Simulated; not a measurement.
**HfN(001) slab, 2 layers: phonon inputs changed**

Which inputs matter for the phonons of HfN(001) slab, 2 layers, and which break the run?

Main program and level: unnamed code; DFT LDA, scalar-relativistic, plane waves, PAW; PAW set soft_1.

## 1. Set-up

The cell holds 4 atoms: 2 Hf and 2 N. Its edges and angles: a = 3.076 Å, b = 3.076 Å, c = 28.320 Å, α = 90.0°, β = 90.0°, γ = 90.0°. It derives from HfN. Vacuum lies along c.

## 2. Modes at Γ

The cell comes from relaxations at this level that are not shown. The zone centre comes first: it holds the modes that light can see, as far as symmetry allows. No field response is asked, since the mesh shows no gap.

File input.yaml:

```yaml
crystal:
  lattice:
    - [2.1751169691, 2.1751169691, 0.0]
    - [-2.1751169691, 2.1751169691, 0.0]
    - [0.0, 0.0, 28.320012]
  atoms:
    - { symbol: Hf, position: [0.0, 0.0, 0.2316292515] }
    - { symbol: Hf, position: [0.5, 0.5, 0.3072123281] }
    - { symbol: "N", position: [0.5, 0.5, 0.2283765845] }
    - { symbol: "N", position: [0.0, 0.0, 0.3104649951] }
  periodic: [true, true, false]
kpoints:
  mp_grid: { grid: [16, 16, 1] }
hamiltonian:
  xc: lda
  pseudopotentials: { kind: paw, paw: { folder: soft_1 }, xc_functional: pbe }
scf:
  occupations: { method: methfessel_paxton, width: 0.2 }
output:
  eigenvalues: true
phonons:
  method: dfpt
```

Run with:

```console
$ dft run input.yaml --threads 4 --pin off --max-ram 16384MiB --backend cpu --events-out ev --progress --plain --runs-dir out
```

Numbers of over 12 decimals in the logs are rounded to 6 here.

Log:

```text
Warning: crystal.symmetry: narrowed to the stabiliser of the run's FFT grids — unitary ops 16 → 8. A phonons.method: dfpt run fills in the rows of the dynamical matrix that it does not solve by its symmetry operations, which is exact only for operations that map its FFT grids onto themselves: filled in by any other, the frequencies could depend on the order in which like atoms are typed, or, by more than the grids' own error, on where the crystal sits among the grids' points. Excluded: 8 operations. The run can therefore solve more perturbations, solve them on more k-points, or both, and cost more. [rest of the remark cut]
Engine: dft, aarch64-unknown-linux-gnu
Pseudopotentials: kind: paw
Pseudopotential: Hf, paw, valence charge 26, recommended cutoff 420 eV (normal), soft_1/Hf.paw
Pseudopotential: N, paw, valence charge 5, recommended cutoff 420 eV (normal), soft_1/N.paw
Functional definition: SPW92
  exchange = slater_x
  correlation = pw_c
Crystal: 4 atoms, lattice volume = 267.972 Å³
Basis set: ecut = 420 eV, 5239 PW (Γ), exchange–correlation on 48×48×384 points (8 copies of the dense FFT grid, shifted against one another)
Bands: 38, of which v1, the nominal top of the filled ones, is band 31 counted from 1 (30 counted from 0)
Symmetry: 16 space group operations
k-points: 73 of 256 (irreducible under 2 space group operations, time reversal used)
Non-local potential: Hf, projectors of the file, l = 0: 3, l = 1: 2, l = 2: 2, l = 3: 3
Non-local potential: N, projectors of the file, l = 0: 2, l = 1: 2, l = 2: 1
PAW form: soft (Blöchl's): semilocal exchange-correlation on the pseudo side does not see the compensation charge
PAW frozen core: Hf, regenerated for the run's functional, and the local potential with it (the file was generated under x = pbe(κ = 0.804, μ = 0.219515), c = pbe(β = 0.066725))
PAW frozen core: N, regenerated for the run's functional, and the local potential with it (the file was generated under x = pbe(κ = 0.804, μ = 0.219515), c = pbe(β = 0.066725))
PAW one-centre angular grid: Hf, 590 points (default); XC on 64 Gauss nodes
PAW one-centre angular grid: N, 110 points (default); XC on 64 Gauss nodes
Initial density: superposition of atomic densities (neutral atoms: chi_scale 0, normalization atom)
Initial wavefunctions: pseudopotential atomic-orbital guess
Functional: x = slater, c = lda
SCF iter   1: F=—  HF=-31714.523113 eV  |F-HF|=—  |Δ(HF+E_count)|=         —  Δρ=6.92e-2  dr2=2.16e1  ethr=3.10e-3  ⟨swp⟩=10.1  Hψ=17769  notcnv=0
preconditioner: auto → LDOS  [metal: Δε(μ)=0.050 eV  Ē_g=17.668 eV  σ=0.200 eV  W_gap=0.20  n_scr=38 (ndim 8)  ℏωp=17.3 eV  f_vac=0.761  D(μ)=1.03/eV (n_scr^D=6)  β→1.0]
SCF iter   2: F=—  HF=-31717.188725 eV  |F-HF|=—  |Δ(HF+E_count)|=    2.67e0  S|Δr|=    0.00e0  Δρ=9.49e-2  dr2=6.67e1  ethr=3.10e-3  ⟨swp⟩=9.7  Hψ=9795  notcnv=0  defer=215  recentre
SCF iter   3: F=—  HF=-31708.901755 eV  |F-HF|=—  |Δ(HF+E_count)|=    8.29e0  S|Δr|=    0.00e0  Δρ=1.60e-2  dr2=2.35e0  ethr=3.10e-3  ⟨swp⟩=8.2  Hψ=12087  notcnv=0  defer=97
SCF iter   4: F=—  HF=-31708.419018 eV  |F-HF|=—  |Δ(HF+E_count)|=   4.83e-1  S|Δr|=    0.00e0  Δρ=4.24e-3  dr2=2.08e-1  ethr=3.10e-3  ⟨swp⟩=4.1  Hψ=4749  notcnv=0  defer=115
SCF iter   5: F=—  HF=-31708.372915 eV  |F-HF|=—  |Δ(HF+E_count)|=   4.61e-2  S|Δr|=    0.00e0  Δρ=1.27e-3  dr2=3.55e-2  ethr=3.35e-4  ⟨swp⟩=3.1  Hψ=5682  notcnv=0  defer=110
SCF iter   6: F=—  HF=-31708.358768 eV  |F-HF|=—  |Δ(HF+E_count)|=   1.41e-2  S|Δr|=    0.00e0  Δρ=8.80e-4  dr2=1.16e-2  ethr=5.72e-5  ⟨swp⟩=2.9  Hψ=4830  notcnv=0  defer=108
SCF iter   7: F=—  HF=-31708.356634 eV  |F-HF|=—  |Δ(HF+E_count)|=   2.13e-3  S|Δr|=    0.00e0  Δρ=3.43e-4  dr2=1.91e-3  ethr=1.86e-5  ⟨swp⟩=2.4  Hψ=3946  notcnv=0  defer=106
SCF iter   8: F=—  HF=-31708.356458 eV  |F-HF|=—  |Δ(HF+E_count)|=   1.76e-4  S|Δr|=    0.00e0  Δρ=1.58e-4  dr2=2.02e-4  ethr=3.08e-6  ⟨swp⟩=2.9  Hψ=5146  notcnv=0  defer=106
SCF iter   9: F=—  HF=-31708.356501 eV  |F-HF|=—  |Δ(HF+E_count)|=   4.28e-5  S|Δr|=    0.00e0  Δρ=2.11e-5  dr2=1.26e-6  ethr=3.26e-7  ⟨swp⟩=3.6  Hψ=6166  notcnv=0  defer=106
SCF iter  10: F=—  HF=-31708.356654 eV  |F-HF|=—  |Δ(HF+E_count)|=   1.53e-4  S|Δr|=    0.00e0  Δρ=1.57e-5  dr2=1.37e-6  ethr=2.03e-9  ⟨swp⟩=4.2  Hψ=8282  notcnv=0  defer=108
SCF iter  11: F=—  HF=-31708.356654 eV  |F-HF|=—  |Δ(HF+E_count)|=   2.12e-7  S|Δr|=    0.00e0  Δρ=4.50e-6  dr2=5.50e-8  ethr=2.03e-9  ⟨swp⟩=2.8  Hψ=5751  notcnv=0  defer=107
SCF iter  12: F=—  HF=-31708.356654 eV  |F-HF|=—  |Δ(HF+E_count)|=   2.49e-7  S|Δr|=    0.00e0  Δρ=7.17e-7  dr2=4.13e-9  ethr=8.87e-11  ⟨swp⟩=4.0  Hψ=7492  notcnv=0  defer=107
SCF iter  13: F=—  HF=-31708.356654 eV  |F-HF|=—  |Δ(HF+E_count)|=   1.57e-8  S|Δr|=    0.00e0  Δρ=1.97e-7  dr2=3.57e-10  ethr=6.66e-12  ⟨swp⟩=3.5  Hψ=5318  notcnv=0  defer=107
SCF iter  14: F=—  HF=-31708.356654 eV  |F-HF|=—  |Δ(HF+E_count)|=  3.31e-10  S|Δr|=    0.00e0  Δρ=3.59e-8  dr2=1.49e-11  ethr=1.00e-12  ⟨swp⟩=3.0  Hψ=4762  notcnv=0  defer=107
SCF iter  15: F=-31708.356654 eV  HF=-31708.356654 eV  |F-HF|=3.64e-12  |Δ(HF+E_count)|=  2.04e-10  S|Δr|=    0.00e0  Δρ=2.12e-8  dr2=1.19e-12  ethr=1.00e-12  ⟨swp⟩=27.4  Hψ=31961  notcnv=0
SCF 1 converged in 15 iterations: F = -31708.356654 eV  dr2 = 1.19e-12
  greatest PAW one-centre occupation: 0.998 electrons in one spin orbital (limit 2), on the Hf atom at site 1 (counted from 0), in its partial waves of l = 3
DFPT response loops at Γ: preconditioner auto → none (partly filled bands, converged f_vac=0.777); β = 0.50; Broyden in place of MSR1
SCF converged after 15 iterations
Stability not checked: this state was not tested for a lower state beside it, because cold or Methfessel-Paxton smearing, or corrected tetrahedra, fill the levels in a way that the test cannot read (fill_not_monotonic; see scf.lower_state_search)
Free energy (F): -31708.356654 eV
Harris-Foulkes:  -31708.356654 eV  (|F-HF|=3.64e-12)
Internal energy: -31708.356282 eV  (E = F + TS)
E sigma→0 (E₀):  -31708.356561 eV
Entropy (-TS):   -0.000372 eV (-0.093 meV/atom)
Fermi energy:    -3.303317 eV
--- Per-component energies (eV) ---
  E_band       = -1295.787722
  E_kinetic    = 1080.409345
  E_local      = -223302.791897  (includes V_loc(G=0)·N_el)
  E_nonlocal   = 222.567736
  E_hartree    = 110774.757659
  E_xc         = -648.372966
  E_vxc        = -662.508598  (∫ρ·V_xc dr)
  E_paw        = -15150.149840  (= ΣΔE_a)
  E_vpaw       = -182.981628  (= ΣTr[D̂ρ^β])
  E_aug_tail   = 0.001872  (compensation charges beyond the density's cutoff)
  E_ewald      = 95310.147545
  E_core_change = 5.074264  (= ΣΔE_core)
  E_smearing   = -0.000372  (= −TS)
  E_closure    = -0.000000  (closes the sum)
  Σ components = -31708.356654   (vs F -31708.356654, Δ=0.00e0)
--- Band table (eV; the first three rows and the last of 73) ---
  k-point 0: bands = [... 27 lower, -6.0291, -6.0291, -5.8511, -5.8511, -4.4698, -3.9058, -1.9383 (-1.9383°), -1.9383 (-1.9383°), ... 3 higher]
  k-point 1: bands = [... 27 lower, -6.2217, -6.2061, -6.0669, -5.6269, -4.1627, -3.8553, -2.1110, -1.9013 (-1.9013°), ... 3 higher]
  k-point 2: bands = [... 27 lower, -6.9406, -6.6579, -6.5922, -4.9973, -3.7145, -3.5451, -2.2518, -1.7873, ... 3 higher]
  k-point 72: bands = [... 27 lower, -7.1020, -7.0316, -7.0316, -5.2838, -5.2838, -0.3002, -0.3002, 0.4497, ... 3 higher]
  ° read free of the cell's end (the report's vacuum.weakly_bound_levels)
--- Phonons (Γ-DFPT): 8 representative perturbations + reference, on 73 of 256 k-points (Σ response iterations 38) ---
  ASR residual: 2.050e-5 → 0.000e0 eV/Å²; symmetrization residual: 1.450e-5 eV/Å²
  The last average, over the group as it would stand without the narrowing to the FFT grids, took up to 1.467e-6 eV/Å² of the zone centre's force constants
  ASR residual per site (eV/Å²): 1.43e-5 1.13e-5 7.85e-6 2.05e-5
  Γ frequencies (cm⁻¹): 0.00 0.00 0.00 112.41 112.41 155.70 335.03 442.26 547.85 547.85 566.17 566.17
  non-analytic LO–TO correction: not included (Born effective charges unavailable; polar crystals: no LO–TO splitting at Γ)
```

Wall time 2.8 min (4 threads of Arm Neoverse V2, shared host); peak memory 2.2 GiB.

This step gave:

```
gap on the k-mesh                                       : 0 eV
sum-rule residual before enforcement                    : 2.05e-5 eV/Å²
point group                                             : 4/mmm
area per atom                                           : 2.366 Å²
highest optical mode at the zone centre (no LO-TO term) : 566.2 cm⁻¹
lowest optical zone-centre mode                         : 112.4 cm⁻¹
```

Patterns of degenerate modes are one choice out of their space. Modes at Γ, with each element's share of the kinetic energy:

```
mode  frequency (cm⁻¹)  symmetry  Hf %  N %
   1               0.0  acoustic    93    7
   2               0.0  acoustic    93    7
   3               0.0  acoustic    93    7
   4             112.4        Eg    95    5
   5             112.4        Eg    95    5
   6             155.7       A1g    99    1
   7             335.0       A1g     1   99
   8             442.3       A2u     7   93
   9             547.9        Eg     5   95
  10             547.9        Eg     5   95
  11             566.2        Eu     7   93
  12             566.2        Eu     7   93
```

Displacements in mode 5 (112.4 cm⁻¹), the largest set to 1:
```
Hf1  0.43 -1.00  0.00
Hf2 -0.43  1.00  0.00
N3   0.34 -0.78  0.00
N4  -0.34  0.78  0.00
```

Displacements in mode 12 (566.2 cm⁻¹), the largest set to 1:
```
Hf1 -0.08  0.00  0.00
Hf2 -0.08  0.00  0.00
N3   1.00  0.00  0.00
N4   1.00  0.00  0.00
```

Before it was imposed, the acoustic sum rule was missed by 2.1e-5 eV/Å². Small misses are needed for a sound result but don't prove that mesh and cutoff are converged. The lowest optical mode is real, 112 cm⁻¹.

## 3. The dispersion

Stability and thermal properties need the whole zone. Linear response on a 4×4×1 q mesh gives force constants as far as a supercell of that size would.

input.yaml: that of step 2 with these lines changed.

```diff
@@ -22 +22,6 @@
   method: dfpt
+  qmesh: [4, 4, 1]
+  temperatures: { t_max: 1000, t_step: 50 }
+  qpath:
+    path: [[0.0, 0.0, 0.0], [0.0, 0.5, 0.0], [0.5, 0.5, 0.0], [0.0, 0.0, 0.0]]
+    npoints: 10
```

Log:

```text
[...]
Crystal: 4 atoms, lattice volume = 267.972 Å³
Basis set: ecut = 420 eV, 5239 PW (Γ), exchange–correlation on 48×48×384 points (8 copies of the dense FFT grid, shifted against one another)
Bands: 38, of which v1, the nominal top of the filled ones, is band 31 counted from 1 (30 counted from 0)
Symmetry: 16 space group operations
k-points: 45 of 256 (irreducible under 8 space group operations)
[...]
SCF iter   1: F=—  HF=-31714.523245 eV  |F-HF|=—  |Δ(HF+E_count)|=         —  Δρ=6.92e-2  dr2=2.16e1  ethr=3.10e-3  ⟨swp⟩=10.1  Hψ=10954  notcnv=0
[...]
SCF iter  15: F=-31708.356654 eV  HF=-31708.356654 eV  |F-HF|=5.82e-11  |Δ(HF+E_count)|=  1.09e-10  S|Δr|=    0.00e0  Δρ=1.50e-8  dr2=1.22e-12  ethr=1.00e-12  ⟨swp⟩=27.1  Hψ=19279  notcnv=0
SCF 1 converged in 15 iterations: F = -31708.356654 eV  dr2 = 1.22e-12
[...]
phonons: the bands overlap, so this run is a metal and interpolates without the dipole-dipole term. If the crystal is really an insulator or semiconductor, its LO-TO splitting is missing
NSCF: frozen V_eff on 45 k-points
[...]
DFPT response loops at q = (0, 0, 0) (fractional): preconditioner auto → none (partly filled bands, converged f_vac=0.777); β = 0.50; Broyden in place of MSR1
[...]
SCF converged after 15 iterations
[...]
Free energy (F): -31708.356654 eV
[...]
Internal energy: -31708.356282 eV  (E = F + TS)
E sigma→0 (E₀):  -31708.356561 eV
Entropy (-TS):   -0.000372 eV (-0.093 meV/atom)
Fermi energy:    -3.303318 eV
[...]
--- Band table (eV; the first three rows and the last of 45) ---
  k-point 0: bands = [... 27 lower, -6.0291, -6.0291, -5.8511, -5.8511, -4.4698, -3.9058, -1.9383 (-1.9383°), -1.9383 (-1.9383°), ... 3 higher]
  k-point 1: bands = [... 27 lower, -6.2217, -6.2061, -6.0669, -5.6269, -4.1627, -3.8553, -2.1110, -1.9013 (-1.9013°), ... 3 higher]
  k-point 2: bands = [... 27 lower, -6.9406, -6.6579, -6.5922, -4.9973, -3.7145, -3.5451, -2.2518, -1.7873, ... 3 higher]
  k-point 44: bands = [... 27 lower, -7.1020, -7.0316, -7.0316, -5.2838, -5.2838, -0.3002, -0.3002, 0.4497, ... 3 higher]
  ° read free of the cell's end (the report's vacuum.weakly_bound_levels)
--- Phonons (Γ-DFPT): 8 representative perturbations + reference (Σ response iterations 36) ---
  ASR residual: 1.332e-5 → 0.000e0 eV/Å²; symmetrization residual: 2.251e-6 eV/Å²
[...]
ASR residual per site (eV/Å²): 5.93e-6 7.44e-6 1.33e-5 1.32e-5
[...]
--- Phonons (arbitrary-q DFPT): 6 irreducible q on the 4×4×1 mesh ---
  q = [0.0000, 0.0000, 0.0000] (star 1, of the zone-centre solve; hermiticity 2.79e-7, symmetrization 1.23e-12, taken by the last average 5.44e-8): -0.00 0.00 0.00 112.41 112.41 155.70 335.03 442.26 547.85 547.85 566.17 566.17
  q = [0.0000, 0.2500, 0.0000] (star 4, 8 solved perturbations in 1600 linear systems a pass and spin channel, the states on 256 of 256 k-point pairs; hermiticity 1.22e-7, symmetrization 4.14e-11, taken by the last average 2.41e-7): 53.82 102.30 132.36 133.05 142.17 166.33 344.61 401.82 549.84 579.29 583.17 584.25
[...]
q = [0.2500, 0.2500, 0.0000] (star 4, 12 solved perturbations on 136 of 256 k-point pairs; hermiticity 1.62e-7, symmetrization 3.23e-11, taken by the last average 5.01e-8): 80.38 128.68 129.59 138.31 145.79 155.98 339.73 390.88 540.58 541.13 560.22 616.92
[...]
sum rule: each row above includes the acoustic sum rule's correction from the zone centre's row sums; it moved no ω² by more than (0.51 cm⁻¹)²
  mesh force constants: q→R imaginary residual 1.89e-18; ASR residual 1.332e-5 → 0.000e0 eV/Å²; symmetrization residual 3.553e-15 eV/Å²
  interpolated dispersion: 31 rows × 12 modes
  density of states and harmonic sums: on the 20×20×1 q-mesh, interpolated from the force constants of a 4×4×1 supercell (no non-analytic term)
  largest difference from the sums on the solved wave vectors: F 3.52e-2 eV, S 4.56e-5 and C_V 1.03e-5 eV/K
  zero-point energy: 0.237501 eV/cell   skipped modes (ω ≤ 0): 8, of them read as no rigid motion or as one in doubt: 5 (6.000e-2 modes/cell left out, lowest -16.10 cm⁻¹)   left out of the sums: 5.63e-3 of the cell's modes: C_V's classical limit lies that fraction below 3 k_B per atom; for a crystal, a wire or a layer, F and S can be off by more, and a phonons.interpolated_qmesh denser along its periods is the remedy for the sampling
```

It took 30 min on 4 threads; peak memory 4.9 GiB; 2 h of CPU time.

This step gave:

| Property | Result |
| --- | --- |
| sum-rule residual before enforcement | 1.33e-5 eV/Å² |
| lowest frequency on the path | -16.10 cm⁻¹ |
| highest frequency on the path or at a solved wavevector | 631.6 cm⁻¹ |
| lowest mode on the q mesh (acoustic modes at Γ apart) | 53.82 cm⁻¹ |

Frequencies (cm⁻¹) solved at each irreducible wavevector; negative means imaginary. Frequencies by wavevector, by row:

```
q in reciprocal lattice units  star  mode 1  mode 2  mode 3  mode 4  mode 10  mode 11  mode 12
                        0 0 0     1       0       0       0   112.4    547.9    566.2    566.2
                     0 0.25 0     4    53.8   102.3   132.4   133.1    579.3    583.2    584.2
                     0 -0.5 0     2    76.9    76.9   127.4   127.4    586.4    630.7    630.7
                  0.25 0.25 0     4    80.4   128.7   129.6   138.3    541.1    560.2    616.9
                  0.25 -0.5 0     4   128.1   128.1   156.7   156.7    585.5    609.4    609.4
                  -0.5 -0.5 0     1   139.7   139.7   176.6   176.6    566.4    569.2    569.2
```

Symmetry leaves 6 wavevectors to solve. The lowest mode among them, the acoustic zeros apart, lies at q = (0, 0.25, 0) and is real, 53.8 cm⁻¹. Between them the interpolated path dips to 16i cm⁻¹.

## 4. Test: three SCF iterations

The change under test: three SCF iterations. The ground state may not be reached. Against the base run the input also has no q mesh.

input.yaml: that of step 3 with these lines changed.

```diff
@@ -18,2 +18,3 @@
   occupations: { method: methfessel_paxton, width: 0.2 }
+  max_iter: 3
 output:
@@ -22,6 +23 @@
   method: dfpt
-  qmesh: [4, 4, 1]
-  temperatures: { t_max: 1000, t_step: 50 }
-  qpath:
-    path: [[0.0, 0.0, 0.0], [0.0, 0.5, 0.0], [0.5, 0.5, 0.0], [0.0, 0.0, 0.0]]
-    npoints: 10
```

Log:

```text
Warning: crystal.symmetry: narrowed to the stabiliser of the run's FFT grids — unitary ops 16 → 8. A phonons.method: dfpt run fills in the rows of the dynamical matrix that it does not solve by its symmetry operations, which is exact only for operations that map its FFT grids onto themselves: filled in by any other, the frequencies could depend on the order in which like atoms are typed, or, by more than the grids' own error, on where the crystal sits among the grids' points. Excluded: 8 operations. The run can therefore solve more perturbations, solve them on more k-points, or both, and cost more. [rest of the remark cut]
Engine: dft, aarch64-unknown-linux-gnu
Pseudopotentials: kind: paw
Pseudopotential: Hf, paw, valence charge 26, recommended cutoff 420 eV (normal), soft_1/Hf.paw
Pseudopotential: N, paw, valence charge 5, recommended cutoff 420 eV (normal), soft_1/N.paw
Functional definition: SPW92
  exchange = slater_x
  correlation = pw_c
Crystal: 4 atoms, lattice volume = 267.972 Å³
Basis set: ecut = 420 eV, 5239 PW (Γ), exchange–correlation on 48×48×384 points (8 copies of the dense FFT grid, shifted against one another)
Bands: 38, of which v1, the nominal top of the filled ones, is band 31 counted from 1 (30 counted from 0)
Symmetry: 16 space group operations
k-points: 73 of 256 (irreducible under 2 space group operations, time reversal used)
Non-local potential: Hf, projectors of the file, l = 0: 3, l = 1: 2, l = 2: 2, l = 3: 3
Non-local potential: N, projectors of the file, l = 0: 2, l = 1: 2, l = 2: 1
PAW form: soft (Blöchl's): semilocal exchange-correlation on the pseudo side does not see the compensation charge
PAW frozen core: Hf, regenerated for the run's functional, and the local potential with it (the file was generated under x = pbe(κ = 0.804, μ = 0.219515), c = pbe(β = 0.066725))
PAW frozen core: N, regenerated for the run's functional, and the local potential with it (the file was generated under x = pbe(κ = 0.804, μ = 0.219515), c = pbe(β = 0.066725))
PAW one-centre angular grid: Hf, 590 points (default); XC on 64 Gauss nodes
PAW one-centre angular grid: N, 110 points (default); XC on 64 Gauss nodes
Initial density: superposition of atomic densities (neutral atoms: chi_scale 0, normalization atom)
Initial wavefunctions: pseudopotential atomic-orbital guess
Functional: x = slater, c = lda
SCF iter   1: F=—  HF=-31714.527979 eV  |F-HF|=—  |Δ(HF+E_count)|=         —  Δρ=6.93e-2  dr2=2.17e1  ethr=3.10e-3  ⟨swp⟩=12.3  Hψ=49559  notcnv=0
preconditioner: auto → LDOS  [metal: Δε(μ)=0.050 eV  Ē_g=17.668 eV  σ=0.200 eV  W_gap=0.20  n_scr=38 (ndim 8)  ℏωp=17.3 eV  f_vac=0.761  D(μ)=1.03/eV (n_scr^D=6)  β→1.0]
SCF iter   2: F=—  HF=-31717.224413 eV  |F-HF|=—  |Δ(HF+E_count)|=    2.70e0  S|Δr|=    0.00e0  Δρ=9.51e-2  dr2=6.70e1  ethr=3.10e-3  ⟨swp⟩=23.8  Hψ=51273  notcnv=0  recentre
SCF iter   3: F=—  HF=-31708.908302 eV  |F-HF|=—  |Δ(HF+E_count)|=    8.32e0  S|Δr|=    0.00e0  Δρ=1.62e-2  dr2=2.43e0  ethr=3.10e-3  ⟨swp⟩=22.4  Hψ=51914  notcnv=0
Error: did not converge after 3 iterations: dr2 = 2.43e0 (threshold 1.00e-11), under the density mixer `msr1`, which `scf.mixing.algorithm: auto` chose by the deck's other keys (type `scf.mixing.algorithm: msr1` to keep it); raise `scf.max_iter`, which need not help a stalled SCF, or adjust the mixing (`scf.mixing`) or, under a smearing, its width (`scf.occupations.width`, in either direction: another width is another result); this SCF holds its density and magnetisation to the symmetry operations that it keeps, and cannot end on a state that breaks one of them: if the state sought breaks one, re-run with `crystal.symmetry.detect: [rest of the remark cut]
```

Run time: 15 s. Hardware: 4 threads; peak memory 0.84 GiB.

No converged result was reached; the numbers in the log don't describe the system.

The fault put into the input: too few SCF iterations.

(Continued in part 2 of 2.)

[Logs are printed without paths, hosts, clocks, repeated set-up lines and the standing remarks that a program may print on its own settings, such as how far it seeks lower states.]

[Hosts, paths, dates, database ids (printed as entryN), source tags and the programs' standing remarks are cut or masked in the printed files.]
